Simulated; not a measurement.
## 1T-SnBr2 under TiSi2P4, AA': dipole of the cell against applied field, fitted and tested on a withheld row

System: 1T-SnBr2 under TiSi2P4, AA', 2 Br, 1 Sn, 4 P, 2 Si and 1 Ti in the cell. Cell as run: a = 3.609, b = 3.609, c = 34.925 Å, angles 90.0, 90.0, 120.0°, 10 atoms. From the study “Stack of 1T-SnBr2 under TiSi2P4, upper layer turned by 180° in a perpendicular field”.

Method: plane-wave DFT, PBE-D4, built-in PAW; response to a field along the normal, atoms held. The program's warnings: xc potential rough in thin density. Semilocal functionals give gaps that are too small, and excitons are not included. The field series itself is without spin-orbit coupling. The outer anions sit over the metal atoms, one of several polytypes of such layers and not the lowest for every compound.

The table, with one value held back:

```csv
applied field (V/Å),dipole of the cell (e·Å)
-0.2,-0.2203
-0.1,-0.1069
0,0.0045
0.1,0.1149
0.2,0.2250
0.35,?
```

**Question.** Choose a law, fit it, and give the withheld dipole of the cell (applied field = 0.35 V/Å).

**Law.** In a weak field the induced dipole is proportional to the field, so the points should lie on a straight line whose intercept is the permanent dipole. In symbols, p = c0 + c1 F, with dipole of the cell in e·Å.

**Fit.** Least squares on 5 rows: the means are -5.5511e-18 for F and 0.00344 for the value; the sums about the means are Sxx = 0.1 and Sxy = 0.11124. So c1 = Sxy/Sxx = 1.1124 and c0 = 0.00344 − c1 × (-5.5511e-18) = 0.00344.

```csv
applied field (V/Å),computed,fit,computed − fit
-0.2,-0.2203,-0.21904,-0.00126
-0.1,-0.1069,-0.10780,0.00090
0,0.0045,0.00344,0.00106
0.1,0.1149,0.11468,0.00022
0.2,0.2250,0.22592,-0.00092
```

The slope, 1.11 e Å²/V, is the response of the cell; times 14.40 eV Å it is a polarisability volume α of 16 Å³. Over the cell's area of 11.28 Å², 4πα/A = 17.8 Å, which in a slab model is d (1 − 1/ε).

**Prediction.** At applied field = 0.35 V/Å the law predicts 0.39278 e·Å. The computed value is 0.3905 e·Å, 0.00228 below the prediction (0.6 % of it). The row lies beyond the fitted rows, so this is an extrapolation. The miss is 2.4 times the rms residual of the fit, 0.00094.

Wall times in the study that this comes from, which may hold more runs than are used here (PBE-D4, TiSi2SnP4Br2, 10 atoms, k-mesh 18×18×1, cutoff 420 eV), all on 4 threads of Intel Xeon Platinum 8488C (Sapphire Rapids), shared host:

| run | runs | wall time |
| --- | --- | --- |
| SCF, bands and DOS | 2 | 42 to 51 s each |
| SCF and bands | 4 | 30 to 33 s each |

[Logs are printed without paths, hosts, clocks, repeated set-up lines and the standing remarks that a program may print on its own settings, such as how far it seeks lower states.]

[Hosts, paths, dates, database ids (printed as entryN), source tags and the programs' standing remarks are cut or masked in the printed files.]

[Maps of the electrostatic potential energy from the program leave out the sawtooth potential of an applied field or a dipole correction, so their vacuum need not be flat; planar profiles and work functions include it.]
